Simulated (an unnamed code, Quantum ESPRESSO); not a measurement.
# How much vacuum between periodic slabs? 12 systems

How wide must the gap between images be before the potential in its middle is the vacuum level?

Set-up. Quantum ESPRESSO 7.5, PBE; structures as built, not relaxed; periodic boundaries. The level is the vacuum level over the Fermi level, or over the highest filled level of the mesh where there is a gap. The pseudopotential set stands with each system; sheets are single layers. Cells with 24 down to 8 Å between the outer atoms of neighbouring images; the level is read mid-gap.

The runs side by side:

| system | level at 24 Å (eV) | narrowest settled gap (Å) | error at the narrowest gap run (meV) | CPU time there over the widest's |
| --- | --- | --- | --- | --- |
| 1T-NiSe2 [PseudoDojo] | 5.06 | 10 | −23 | 0.25 |
| 1T-NiTe2 [PseudoDojo] | 4.28 | 10 | −48 | 0.28 |
| 1T-PdS2 [GBRV] | 6.07 | 8 | −9 | 0.29 |
| 1T-PdTe2 [SG15] | 4.79 | 10 | −40 | 0.30 |
| 1T-PtS2 [GBRV] | 5.91 | 8 | −6 | 0.28 |
| 1T-PtSe2 [PseudoDojo] | 5.48 | 8 | −16 | 0.37 |
| 1T-PtTe2 [GBRV] | 4.82 | 10 | −30 | 0.30 |
| 1T-SiSe2 [GBRV] | 5.07 | 10 | −26 | 0.25 |
| 1T-SnI2 [SG15] | 4.13 | 8 | +12 | 0.25 |
| 1T-SnO2 [GBRV] | 7.87 | 8 | 0 | 0.22 |
| 1T-SnSe2 [SSSP] | 5.87 | 8 | −11 | 0.32 |
| 1T-TiTe2 [SG15] | 4.88 | 8 | −17 | 0.33 |

**Reading.** Within 20 meV, the gap can shrink to 8 Å for 7 systems, and to no less than 10 Å for 1T-NiSe2, 1T-NiTe2, 1T-PdTe2 and 1T-PtTe2 and others. At the narrowest gap the level lies over 3 meV lower in 10 systems and as much higher in 1.

Caveats: Unrelaxed model sheets can be far from their real structures. Errors of a few meV are within the SCF slack. Slabs with a dipole would need a correction besides. CPU times come from shared hosts of several kinds and are rough. Magnetic sheets, graphene and its kin, series that mix a Fermi level with a valence top, and 2H sheets in mesh series are left out of these tables, since their level hangs on where the mesh or the smearing puts the zero.

Wall times in the study that this comes from, which may hold more runs than are used here (PBE, 3 atoms), on shared hosts:

| program | run | formula | k-mesh | cutoff | hardware | runs | wall time |
| --- | --- | --- | --- | --- | --- | --- | --- |
| Quantum ESPRESSO's pw.x | SCF | NiSe2; Te2Pt; TiTe2 | 6×6×1 to 12×12×1 | 40 Ry to 90 Ry | 4 MPI ranks of Arm Neoverse V2 | 18 | 4.1 s to 1.9 min each |
| Quantum ESPRESSO's pp.x | post-processing | NiSe2; Te2Pt; TiTe2 | – | – | 4 MPI ranks of Arm Neoverse V2 | 18 | 0.67 to 1 s each |
| Quantum ESPRESSO's pw.x | SCF | various | 6×6×1 to 12×12×1 | 40 Ry to 90 Ry | 4 MPI ranks of Arm Neoverse V1 | 24 | 11 to 67 s each |
| Quantum ESPRESSO's pp.x | post-processing | various | – | – | 4 MPI ranks of Arm Neoverse V1 | 24 | 0.72 to 1.1 s each |
| Quantum ESPRESSO's pw.x | SCF | PdS2 | 12×12×1 | 40 Ry | 4 MPI ranks of Intel Xeon Platinum 8259CL at 2.50GHz (Skylake/Cascade Lake) | 6 | 12 to 41 s each |
| Quantum ESPRESSO's pp.x | post-processing | PdS2 | – | – | 4 MPI ranks of Intel Xeon Platinum 8259CL at 2.50GHz (Skylake/Cascade Lake) | 6 | 1.4 to 1.6 s each |
| Quantum ESPRESSO's pw.x | SCF | SiSe2 | 12×12×1 | 40 Ry | 4 MPI ranks of Intel Xeon 6975P-C (Granite Rapids) | 6 | 4.7 to 18 s each |
| Quantum ESPRESSO's pp.x | post-processing | SiSe2 | – | – | 4 MPI ranks of Intel Xeon 6975P-C (Granite Rapids) | 6 | 1.1 to 1.3 s each |
| Quantum ESPRESSO's pw.x | SCF | SnI2 | 6×6×1 | 60 Ry | 4 MPI ranks of Intel Xeon Platinum 8375C at 2.90GHz (Ice Lake) | 6 | 14 to 56 s each |
| Quantum ESPRESSO's pp.x | post-processing | SnI2 | – | – | 4 MPI ranks of Intel Xeon Platinum 8375C at 2.90GHz (Ice Lake) | 6 | 1 to 1.4 s each |
| Quantum ESPRESSO's pw.x | SCF | SnO2 | 12×12×1 | 40 Ry | 4 MPI ranks of Intel Xeon Platinum 8488C (Sapphire Rapids) | 6 | 7 to 32 s each |
| Quantum ESPRESSO's pp.x | post-processing | SnO2 | – | – | 4 MPI ranks of Intel Xeon Platinum 8488C (Sapphire Rapids) | 6 | 1.2 to 1.4 s each |
| Quantum ESPRESSO's pw.x | SCF | SnSe2 | 6×6×1 | 45 Ry | 4 MPI ranks of AMD EPYC 9R45 (Zen 5) | 6 | 5.1 to 16 s each |
| Quantum ESPRESSO's pp.x | post-processing | SnSe2 | – | – | 4 MPI ranks of AMD EPYC 9R45 (Zen 5) | 6 | 1.2 to 1.6 s each |

Each time is that of one step. Some steps read the files of earlier runs, which need not all be listed here.
